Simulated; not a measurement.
# YSb (model cell, started as CsCl type): a soft mode frozen in

Aim: this structure of YSb (model cell, started as CsCl type) is to be tested for unstable modes, and one is followed downhill.

Program: an electronic-structure code. Level of theory: DFT PBE, scalar-relativistic, plane waves, PAW. Results are calculated unless marked as measured.

The structure was built from a prototype and need not be the compound's stable phase.

### 1. The structure

The structure is cubic, space group Pm-3m (No. 221). Conventional cell: a = 3.802 Å, b = 3.802 Å, c = 3.802 Å, α = 90.00°, β = 90.00°, γ = 90.00°. Y has 8 Sb at 3.29 Å nearest. Nearest to Sb lie 8 Y at 3.29 Å. Farther neighbours are not listed.

### 2. Phonons on a q mesh

The cell comes from relaxations at this level that are not shown. Stability and thermal properties need the whole zone. Linear response on a 4×4×4 q mesh gives force constants as far as a supercell of that size would.

The input, input.yaml:

```yaml
crystal:
  lattice:
    - [3.8018318259, 0.0, 0.0]
    - [0.0, 3.8018318259, 0.0]
    - [0.0, 0.0, 3.8018318259]
  atoms:
    - { symbol: "Y", position: [0.0, 0.0, 0.0] }
    - { symbol: Sb, position: [0.5, 0.5, 0.5] }
kpoints:
  mp_grid: { grid: [12, 12, 12] }
hamiltonian:
  xc: pbe
scf:
  occupations: { method: methfessel_paxton, width: 0.2 }
output:
  eigenvalues: true
phonons:
  method: dfpt
  qmesh: [4, 4, 4]
  temperatures: { t_max: 1000, t_step: 50 }
  qpath:
    path:
      - [[0.0, 0.0, 0.0], [0.0, 0.5, 0.0], [0.5, 0.5, 0.0], [0.0, 0.0, 0.0], [0.5, 0.5, 0.5], [0.0, 0.5, 0.0]]
      - [[0.5, 0.5, 0.5], [0.5, 0.5, 0.0]]
    npoints: 10
```

On the command line:

```
$ dft run input.yaml --threads 4 --pin off --max-ram 7168MiB --backend cpu --events-out ev --progress --plain --runs-dir out
```

Numbers of over 12 decimals in the logs are rounded to 6 here.

Output:

```text
Engine: dft, aarch64-unknown-linux-gnu
Pseudopotentials: kind: paw
Pseudopotential: Y, paw, valence charge 11, recommended cutoff 420 eV (normal), Y.paw
Pseudopotential: Sb, paw, valence charge 15, recommended cutoff 420 eV (normal), Sb.paw
Functional definition: PBE
  parameter kappa = 0.804
  parameter beta = 0.066725
  exchange = pbe_x(kappa = kappa, mu = beta*pi^2/3)
  correlation = pbe_c(beta = beta)
Crystal: 2 atoms, lattice volume = 54.951 Å³
Basis set: ecut = 420 eV, 1045 PW (Γ), exchange–correlation on 54×54×54 points (8 copies of the dense FFT grid, shifted against one another)
Bands: 17, of which v1, the nominal top of the filled ones, is band 13 counted from 1 (12 counted from 0)
Symmetry: 48 space group operations
k-points: 84 of 1728
Non-local potential: Y, projectors of the file, l = 0: 3, l = 1: 2, l = 2: 2, l = 3: 1
Non-local potential: Sb, projectors of the file, l = 0: 2, l = 1: 2, l = 2: 2, l = 3: 2
PAW form: soft (Blöchl's): semilocal exchange-correlation on the pseudo side does not see the compensation charge
PAW one-centre angular grid: Y, 590 points (default); XC on 64 Gauss nodes
PAW one-centre angular grid: Sb, 590 points (default); XC on 64 Gauss nodes
Initial density: superposition of atomic densities (neutral atoms: chi_scale 0, normalization atom), corrected by the library's trained network
Initial wavefunctions: pseudopotential atomic-orbital guess
Functional: x = pbe(κ = 0.804, μ = 0.219515), c = pbe(β = 0.066725)
SCF iter   1: F=—  HF=-10334.828415 eV  |F-HF|=—  |Δ(HF+E_count)|=         —  Δρ=5.73e-3  dr2=3.91e-2  ethr=1.77e-3  ⟨swp⟩=5.2  Hψ=6718  notcnv=0
preconditioner: auto → Kerker (q_TF=auto, 2.408 Å⁻¹)  [metal: Δε(μ)=0.016 eV  Ē_g=6.259 eV  σ=0.200 eV  W_gap=0.07  n_scr=18 (ndim 8)  ℏωp=14.2 eV  f_vac=0.000  D(μ)=1.54/eV (n_scr^D=6)]
SCF iter   2: F=—  HF=-10334.821481 eV  |F-HF|=—  |Δ(HF+E_count)|=   6.93e-3  S|Δr|=    0.00e0  Δρ=3.01e-3  dr2=9.62e-3  ethr=1.51e-4  ⟨swp⟩=1.0  Hψ=2103  notcnv=0
SCF iter   3: F=—  HF=-10334.819992 eV  |F-HF|=—  |Δ(HF+E_count)|=   1.49e-3  S|Δr|=    0.00e0  Δρ=6.84e-4  dr2=2.71e-4  ethr=3.70e-5  ⟨swp⟩=2.0  Hψ=1691  notcnv=0
SCF iter   4: F=—  HF=-10334.820002 eV  |F-HF|=—  |Δ(HF+E_count)|=   1.02e-5  S|Δr|=    0.00e0  Δρ=2.50e-4  dr2=2.71e-5  ethr=1.04e-6  ⟨swp⟩=2.9  Hψ=2307  notcnv=0
SCF iter   5: F=—  HF=-10334.820016 eV  |F-HF|=—  |Δ(HF+E_count)|=   1.40e-5  S|Δr|=    0.00e0  Δρ=5.36e-5  dr2=1.53e-6  ethr=1.04e-7  ⟨swp⟩=2.4  Hψ=2219  notcnv=0
SCF iter   6: F=—  HF=-10334.820017 eV  |F-HF|=—  |Δ(HF+E_count)|=   9.42e-7  S|Δr|=    0.00e0  Δρ=8.77e-6  dr2=2.98e-8  ethr=5.90e-9  ⟨swp⟩=2.2  Hψ=1895  notcnv=0
SCF iter   7: F=—  HF=-10334.820017 eV  |F-HF|=—  |Δ(HF+E_count)|=   2.74e-8  S|Δr|=    0.00e0  Δρ=2.09e-6  dr2=1.60e-9  ethr=1.15e-10  ⟨swp⟩=2.4  Hψ=2481  notcnv=0
SCF iter   8: F=—  HF=-10334.820017 eV  |F-HF|=—  |Δ(HF+E_count)|=  3.60e-10  S|Δr|=    0.00e0  Δρ=3.21e-7  dr2=4.09e-11  ethr=6.14e-12  ⟨swp⟩=2.0  Hψ=2446  notcnv=0
SCF iter   9: F=-10334.820017 eV  HF=-10334.820017 eV  |F-HF|=0.00e0  |Δ(HF+E_count)|=  2.00e-11  S|Δr|=    0.00e0  Δρ=3.94e-8  dr2=5.35e-13  ethr=1.00e-12  ⟨swp⟩=5.4  Hψ=5708  notcnv=0
SCF 1 converged in 9 iterations: F = -10334.820017 eV  dr2 = 5.35e-13
  greatest PAW one-centre occupation: 0.995 electrons in one spin orbital (limit 2), on the Sb atom at site 1 (counted from 0), in its partial waves of l = 2
Initial density: read from a saved state, or passed on in memory by an earlier SCF of this step, an earlier step, the calling program or the single point that the run made first
iter 1 solved again at ethr=2.05e-7 eV; its pass at ethr=3.10e-3 eV (dr2=5.33e-5 eV) is discarded
SCF iter   1: F=—  HF=-10334.820016 eV  |F-HF|=—  |Δ(HF+E_count)|=         —  Δρ=1.09e-6  dr2=2.71e-10  ethr=2.05e-7  ⟨swp⟩=3.2  Hψ=10673  notcnv=0
eigensolver tolerance schedule: the retry pair's looser diagonalisation over-reported the residual by 196290.92 of it (diagonalisation noise at an unbounded share of the residual, at the tolerance the schedule requests for it); recorded, not acted on — ethr = c·dr2/N_el stays at c = 1.0e-1
preconditioner: auto → Kerker (q_TF=auto, 2.408 Å⁻¹)  [metal: Δε(μ)=0.009 eV  Ē_g=6.164 eV  σ=0.200 eV  W_gap=0.04  n_scr=18 (ndim 8)  ℏωp=14.2 eV  f_vac=0.000  D(μ)=1.76/eV (n_scr^D=18)]
SCF iter   2: F=—  HF=-10334.820017 eV  |F-HF|=—  |Δ(HF+E_count)|=   9.68e-7  S|Δr|=    0.00e0  Δρ=6.25e-7  dr2=9.79e-11  ethr=1.04e-12  ⟨swp⟩=3.7  Hψ=3809  notcnv=0
SCF iter   3: F=—  HF=-10334.820017 eV  |F-HF|=—  |Δ(HF+E_count)|=  4.37e-11  S|Δr|=    0.00e0  Δρ=3.93e-7  dr2=3.75e-11  ethr=1.00e-12  ⟨swp⟩=1.0  Hψ=1428  notcnv=0
SCF iter   4: F=—  HF=-10334.820017 eV  |F-HF|=—  |Δ(HF+E_count)|=  1.82e-11  S|Δr|=    0.00e0  Δρ=2.11e-7  dr2=1.05e-11  ethr=1.00e-12  ⟨swp⟩=1.0  Hψ=1428  notcnv=0
SCF iter   5: F=-10334.820017 eV  HF=-10334.820017 eV  |F-HF|=5.46e-12  |Δ(HF+E_count)|=  1.82e-12  S|Δr|=    0.00e0  Δρ=1.17e-7  dr2=3.13e-12  ethr=1.00e-12  ⟨swp⟩=2.4  Hψ=3078  notcnv=0
SCF 2 converged in 5 iterations: F = -10334.820017 eV  dr2 = 3.13e-12
phonons: the bands overlap, so this run is a metal and interpolates without the dipole-dipole term. If the crystal is really an insulator or semiconductor, its LO-TO splitting is missing
NSCF: frozen V_eff on 84 k-points
NSCF: frozen V_eff on 196 k-points
DFPT response loops at q = (0, 0, 0) (fractional): preconditioner auto → Kerker (q_TF=auto, 2.408 Å⁻¹) (partly filled bands, converged f_vac=0.000); β = 1.00, the filter's whole step (`scf.mixing.beta` (0.50) is not read by the response loops under this deck's `scf.mixing.preconditioner`; to damp them name `kerker` or `kerker_dos`, under which they read `scf.mixing.beta`, and type it under 1.00, their step now; both keys bind the ground state too); Broyden in place of MSR1
NSCF: frozen V_eff on 1176 k-points
DFPT response loops at q = (0, 0, 0.25) (fractional): mixed as the last ones told, above
NSCF: frozen V_eff on 686 k-points
DFPT response loops at q = (0, 0, -0.5) (fractional): mixed as the last ones told, above
NSCF: frozen V_eff on 2016 k-points
DFPT response loops at q = (0, 0.25, 0.25) (fractional): mixed as the last ones told, above
NSCF: frozen V_eff on 1176 k-points
DFPT response loops at q = (0, 0.25, -0.5) (fractional): mixed as the last ones told, above
NSCF: frozen V_eff on 686 k-points
DFPT response loops at q = (0, -0.5, -0.5) (fractional): mixed as the last ones told, above
NSCF: frozen V_eff on 1872 k-points
DFPT response loops at q = (0.25, 0.25, 0.25) (fractional): mixed as the last ones told, above
NSCF: frozen V_eff on 2016 k-points
DFPT response loops at q = (0.25, 0.25, -0.5) (fractional): mixed as the last ones told, above
NSCF: frozen V_eff on 1176 k-points
DFPT response loops at q = (0.25, -0.5, -0.5) (fractional): mixed as the last ones told, above
NSCF: frozen V_eff on 392 k-points
DFPT response loops at q = (-0.5, -0.5, -0.5) (fractional): mixed as the last ones told, above
SCF converged after 9 iterations
Stability not checked: this state was not tested for a lower state beside it, because cold or Methfessel-Paxton smearing, or corrected tetrahedra, fill the levels in a way that the test cannot read (fill_not_monotonic; see scf.lower_state_search)
Free energy (F): -10334.820017 eV
Harris-Foulkes:  -10334.820017 eV  (|F-HF|=0.00e0)
Internal energy: -10334.821375 eV  (E = F + TS)
E sigma→0 (E₀):  -10334.820357 eV
Entropy (-TS):   0.001358 eV (0.679 meV/atom)
Fermi energy:    11.540290 eV
--- Per-component energies (eV) ---
  E_band       = -240.008474
  E_kinetic    = 513.336474
  E_local      = -2052.490123  (includes V_loc(G=0)·N_el)
  E_nonlocal   = 412.785008
  E_hartree    = 866.521026
  E_xc         = -312.756021
  E_vxc        = -296.750957  (∫ρ·V_xc dr)
  E_paw        = -7401.920171  (= ΣΔE_a)
  E_vpaw       = -549.930912  (= ΣTr[D̂ρ^β])
  E_aug_tail   = 0.000002  (compensation charges beyond the density's cutoff)
  E_ewald      = -2360.297569
  E_smearing   = 0.001358  (= −TS)
  E_closure    = 0.000000  (closes the sum)
  Σ components = -10334.820017   (vs F -10334.820017, Δ=0.00e0)
--- Band table (eV; the first three rows and the last of 84) ---
  k-point 0: bands = [... 9 lower, 0.9718, 10.8849, 10.8849, 11.8850, 11.8850, 11.8850, 14.5900, 14.5900]
  k-point 1: bands = [... 9 lower, 1.0404, 10.4089, 10.9236, 11.7874, 11.7874, 12.0149, 14.6020, 14.7286]
  k-point 2: bands = [... 9 lower, 1.2391, 9.4045, 11.0345, 11.5517, 11.5517, 12.4160, 14.6354, 15.0992]
  k-point 83: bands = [... 9 lower, 4.0945, 7.7583, 7.7583, 7.7583, 14.3159, 14.3159, 14.3159, 16.0506]
--- Phonons (Γ-DFPT): 2 representative perturbations + reference (Σ response iterations 6) ---
  ASR residual: 1.262e-5 → 0.000e0 eV/Å²; symmetrization residual: 2.291e-5 eV/Å²
  ASR residual per site (eV/Å²): 2.25e-6 1.26e-5
  Γ frequencies (cm⁻¹): 0.00 0.00 0.00 96.28 96.28 96.28
--- Phonons (arbitrary-q DFPT): 10 irreducible q on the 4×4×4 mesh ---
  q = [0.0000, 0.0000, 0.0000] (star 1, of the zone-centre solve; hermiticity 2.62e-5, symmetrization 5.22e-12): -0.00 -0.00 0.00 96.28 96.28 96.28
  q = [0.0000, 0.0000, 0.2500] (star 6, 4 solved perturbations in 1848 linear systems a pass and spin channel, the states on 588 of 1728 k-point pairs; hermiticity 2.91e-5, symmetrization 2.15e-12): -50.06 -50.06 79.77 80.21 80.21 113.45
  q = [0.0000, 0.0000, -0.5000] (star 3, 4 solved perturbations in 1078 linear systems a pass and spin channel, the states on 343 of 1728 k-point pairs; hermiticity 6.15e-14, symmetrization 6.49e-13): -72.88 -72.88 59.19 59.19 113.21 120.21
  q = [0.0000, 0.2500, 0.2500] (star 12, 4 solved perturbations in 3108 linear systems a pass and spin channel, the states on 1008 of 1728 k-point pairs; hermiticity 1.03e-5, symmetrization 4.91e-13): -51.04 56.64 76.34 79.07 92.32 127.84
  q = [0.0000, 0.2500, -0.5000] (star 12, 6 solved perturbations on 588 of 1728 k-point pairs; hermiticity 6.19e-6, symmetrization 1.95e-13): -43.92 53.73 69.68 71.07 118.28 135.95
  q = [0.0000, -0.5000, -0.5000] (star 3, 4 solved perturbations in 1078 linear systems a pass and spin channel, the states on 343 of 1728 k-point pairs; hermiticity 1.08e-5, symmetrization 1.68e-13): -80.13 -45.39 59.05 59.05 141.26 141.26
  q = [0.2500, 0.2500, 0.2500] (star 8, 2 solved perturbations on 936 of 1728 k-point pairs; hermiticity 7.78e-6, symmetrization 3.67e-13): 52.97 52.97 76.42 100.42 112.28 112.28
  q = [0.2500, 0.2500, -0.5000] (star 12, 4 solved perturbations in 3108 linear systems a pass and spin channel, the states on 1008 of 1728 k-point pairs; hermiticity 6.02e-6, symmetrization 4.70e-12): 59.85 67.77 73.49 85.01 119.26 135.73
  q = [0.2500, -0.5000, -0.5000] (star 6, 4 solved perturbations in 1848 linear systems a pass and spin channel, the states on 588 of 1728 k-point pairs; hermiticity 9.31e-6, symmetrization 4.59e-13): 73.07 77.65 77.65 85.33 132.66 132.66
  q = [-0.5000, -0.5000, -0.5000] (star 1, 2 solved perturbations on 196 of 1728 k-point pairs; hermiticity 2.12e-13, symmetrization 7.73e-12): 93.51 93.51 93.51 114.40 114.40 114.40
  sum rule: each row above includes the acoustic sum rule's correction from the zone centre's row sums; it moved no ω² by more than (0.17 cm⁻¹)²
  mesh force constants: q→R imaginary residual 3.19e-18; ASR residual 1.262e-5 → 0.000e0 eV/Å²; symmetrization residual 1.332e-15 eV/Å²
  interpolated dispersion: 62 rows × 6 modes
  density of states and harmonic sums: on the 16×16×16 q-mesh, interpolated from the force constants of a 4×4×4 supercell (no non-analytic term)
  largest difference from the sums on the solved wave vectors: F 8.26e-3 eV, S 1.62e-5 and C_V 4.98e-6 eV/K
  zero-point energy: 0.028259 eV/cell   skipped modes (ω ≤ 0): 148, of them read as no rigid motion or as one in doubt: 145 (8.540e-1 modes/cell left out, lowest -80.13 cm⁻¹)   left out of the sums: 1.42e-1 of the cell's modes: C_V's classical limit lies that fraction below 3 k_B per atom; for a crystal, a wire or a layer, F and S can be off by more, and a phonons.interpolated_qmesh denser along its periods is the remedy for the sampling
```

Wall time 7.2 min (4 threads of Arm Neoverse V1, shared host); peak memory 2.3 GiB.

In the SCF lines HF is the Harris–Foulkes energy and dr2 the Hartree energy of the density residual, in eV; the loop may stop once dr2 is under the threshold and the program's other checks hold. Hψ counts applications of the Hamiltonian.

Numbers from this step:

* volume per atom: 27.48 Å³
* gap on the k-mesh: 0 eV
* sum-rule residual before enforcement: 1.26e-5 eV/Å²
* lowest frequency on the path: -80.13 cm⁻¹
* point group: m-3m
* highest frequency on the path or at a solved wavevector: 141.7 cm⁻¹
* highest optical mode at the zone centre (no LO-TO term): 96.28 cm⁻¹
* lowest optical zone-centre mode: 96.28 cm⁻¹
* lowest mode on the q mesh (acoustic modes at Γ apart): -80.13 cm⁻¹

Frequencies (cm⁻¹) solved at each irreducible wavevector; negative means imaginary. Frequencies by wavevector, by row:

```tsv
q in reciprocal lattice units	star	mode 1	mode 2	mode 3	mode 4	mode 5	mode 6
0 0 0	1	0	0	0	96.3	96.3	96.3
0 0 0.25	6	-50.1	-50.1	79.8	80.2	80.2	113.5
0 0 -0.5	3	-72.9	-72.9	59.2	59.2	113.2	120.2
0 0.25 0.25	12	-51	56.6	76.3	79.1	92.3	127.8
0 0.25 -0.5	12	-43.9	53.7	69.7	71.1	118.3	135.9
0 -0.5 -0.5	3	-80.1	-45.4	59	59	141.3	141.3
0.25 0.25 0.25	8	53	53	76.4	100.4	112.3	112.3
0.25 0.25 -0.5	12	59.9	67.8	73.5	85	119.3	135.7
0.25 -0.5 -0.5	6	73.1	77.7	77.7	85.3	132.7	132.7
-0.5 -0.5 -0.5	1	93.5	93.5	93.5	114.4	114.4	114.4
```

Interpolated from a 4×4×4 q mesh. Phonon branches along the path, in cm⁻¹:

```tsv
point	branch 1	branch 2	branch 3	branch 4	branch 5	branch 6
Γ	0	0	0	96	96	96
halfway	-50	-50	80	80	80	114
X	-73	-73	59	59	113	120
halfway	-44	54	70	71	118	136
M	-80	-45	59	59	141	141
halfway	-51	57	76	79	92	128
Γ	0	0	0	96	96	96
halfway	53	53	76	100	112	112
R	94	94	94	114	114	114
halfway	60	68	74	85	119	136
X	-73	-73	59	59	113	120
jump to R	94	94	94	114	114	114
halfway	73	78	78	85	133	133
M	-80	-45	59	59	141	141
```

The phonon branches as a text plot (rows in cm⁻¹):

```
    137 |           *********                      ***       ****
    128 |         ****   *   *             **     *   **   **
    119 |    *******      *   *          ** ****** **** ***
    109 |   *  ***             *     *******    **     *****
    100 |***  *            **   *****   *         *         *
     91 |*** *             ******* **       ********      **
     82 |   *             *  **      ***   **    ******    ***
     72 |    **    ***   * ***         *****      * *  *     **
     63 |      ***** ******** *                    *******     **
     54 |  *       *      *  *          *
     45 |                     **     **              **       *
     35 | *                    **      *
     26 |           *           *   ***
     17 |*                       * **
      8 |                          *
     -2 |                         *                            *
    -11 |*        *              *
    -20 | *              *                            *       *
    -29 |  *                    *
    -39 |           *** *      *                       *        *
    -48 |   *      *   *  *****
    -57 |    *    *      *                             *       *
    -66 |     *  *    *                                 *
    -75 |      ***     **                                *      *
         Γ      X      M          Γ            R        X|R     M
```

Symmetry leaves 10 wavevectors to solve. The lowest mode among them, the acoustic zeros apart, lies at q = (0, -0.5, -0.5) and is imaginary, 80.1i cm⁻¹, so the energy falls along it.

### 3. The mode frozen in, largest atomic shift 0 Å

The mode followed lies at q = (0, 0, -0.5) with frequency 72.9i cm⁻¹ and is 2-fold degenerate, one of the unstable modes though not the softest. At small amplitude the distorted cell has space group no. 63 by a symmetry search on the positions. The undistorted cell that holds it gives the zero of energy on the same k mesh.

System of this step: YSb (model cell, started as CsCl type). Symmetry: Pm-3m, No. 221, cubic system. The conventional cell has a = 3.802 Å, b = 3.802 Å, c = 3.802 Å, α = 90.00°, β = 90.00°, γ = 90.00°. Nearest to Y lie 8 Sb at 3.29 Å. Sb has 8 Y at 3.29 Å nearest. Farther neighbours are not listed.

The input, input.yaml:

```yaml
crystal:
  lattice:
    - [3.8018318259, 0.0, 0.0]
    - [0.0, 3.8018318259, 0.0]
    - [0.0, 0.0, 7.6036636518]
  atoms:
    - { symbol: "Y", position: [0.0, 0.0, 0.0] }
    - { symbol: "Y", position: [0.0, 0.0, 0.5] }
    - { symbol: Sb, position: [0.5, 0.5, 0.25] }
    - { symbol: Sb, position: [0.5, 0.5, 0.75] }
kpoints:
  mp_grid: { grid: [12, 12, 6] }
hamiltonian:
  xc: pbe
scf:
  occupations: { method: methfessel_paxton, width: 0.2 }
output:
  forces: true
  stress: true
  eigenvalues: true
```

Output:

```text
[...]
Crystal: 4 atoms, lattice volume = 109.903 Å³
Basis set: ecut = 420 eV, 2153 PW (Γ), exchange–correlation on 54×54×108 points (8 copies of the dense FFT grid, shifted against one another)
Bands: 32, of which v1, the nominal top of the filled ones, is band 26 counted from 1 (25 counted from 0)
Symmetry: 32 space group operations
[...]
k-points: 112 of 864
[...]
k-point 0: bands = [... 22 lower, 10.8285, 10.8849, 10.8849, 11.6051, 11.8850, 11.8850, 11.8850, 14.5900, ... 2 higher]
  k-point 1: bands = [... 22 lower, 10.8833, 10.8833, 10.9236, 11.5433, 11.7874, 11.7874, 12.0148, 14.6020, ... 2 higher]
  k-point 2: bands = [... 22 lower, 11.0345, 11.0408, 11.0408, 11.3878, 11.5517, 11.5517, 12.4160, 13.9367, ... 2 higher]
  k-point 111: bands = [... 22 lower, 8.0596, 8.0596, 9.7937, 9.7937, 11.9029, 11.9029, 13.6545, 13.6545, ... 2 higher]
[key lines of the parts left out:]
SCF converged after 6 iterations
Free energy (F): -20669.640034 eV
Fermi energy:    11.540274 eV
P = ⅓ Tr σ = 0.0096 GPa (0.096 kbar)
```

Run time: 5.2 s. Hardware: 4 threads; peak memory 0.59 GiB.

Numbers from this step:

| Property | Result |
| --- | --- |
| pressure | 0.009638 GPa |
| energy from the undistorted cell | 0 meV/atom |

The run ends at a pressure of 0.01 GPa.

### 4. The mode frozen in, largest atomic shift 0.22 Å

The atoms are moved along the unstable eigenvector, the largest shift by 0.22 Å, with the cell fixed.

input.yaml, the sections that differ from step 3:

```yaml
crystal:
  lattice:
    - [3.8018318259, 0.0, 0.0]
    - [0.0, 3.8018318259, 0.0]
    - [0.0, 0.0, 7.6036636518]
  atoms:
    - { symbol: "Y", position: [0.0409180361, 0.0409180361, 0.0] }
    - { symbol: "Y", position: [-0.0409180361, -0.0409180361, 0.5] }
    - { symbol: Sb, position: [0.5, 0.5, 0.25] }
    - { symbol: Sb, position: [0.5, 0.5, 0.75] }
# kpoints, hamiltonian, scf, output: as in step 3
```

Output:

```text
[...]
Crystal: 4 atoms, lattice volume = 109.903 Å³
Basis set: ecut = 420 eV, 2153 PW (Γ), exchange–correlation on 54×54×108 points (8 copies of the dense FFT grid, shifted against one another)
Bands: 32, of which v1, the nominal top of the filled ones, is band 26 counted from 1 (25 counted from 0)
Symmetry: 8 space group operations
[...]
k-points: 172 of 864
[...]
k-point 0: bands = [... 22 lower, 10.9023, 10.9197, 10.9491, 11.0211, 11.7976, 11.8774, 12.5535, 14.2554, ... 2 higher]
  k-point 1: bands = [... 22 lower, 10.7976, 10.8515, 10.9860, 11.1161, 11.6912, 12.0790, 12.4286, 14.2818, ... 2 higher]
  k-point 2: bands = [... 22 lower, 10.7717, 10.9024, 10.9716, 11.4053, 11.4451, 12.1242, 12.5354, 13.9348, ... 2 higher]
  k-point 171: bands = [... 22 lower, 8.0624, 8.0624, 9.7259, 9.7259, 11.8999, 11.8999, 13.6683, 13.6683, ... 2 higher]
[key lines of the parts left out:]
SCF converged after 6 iterations
Free energy (F): -20669.676530 eV
Fermi energy:    11.522023 eV
P = ⅓ Tr σ = 0.4243 GPa (4.243 kbar)
```

Wall time 8.3 s (4 threads); peak memory 0.71 GiB.

Numbers from this step:

```
pressure                         : 0.4243 GPa
energy from the undistorted cell : -9.33 meV/atom
```

The energy, extrapolated to zero smearing, is -9.33 meV/atom against the undistorted cell.

The run ends at a pressure of 0.42 GPa, with forces up to 0.028 eV/Å.

[end of part 1 of 3]

[Logs are printed without paths, hosts, clocks, repeated set-up lines and the standing remarks that a program may print on its own settings, such as how far it seeks lower states.]

[Hosts, paths, dates, database ids (printed as entryN), source tags and the programs' standing remarks are cut or masked in the printed files.]
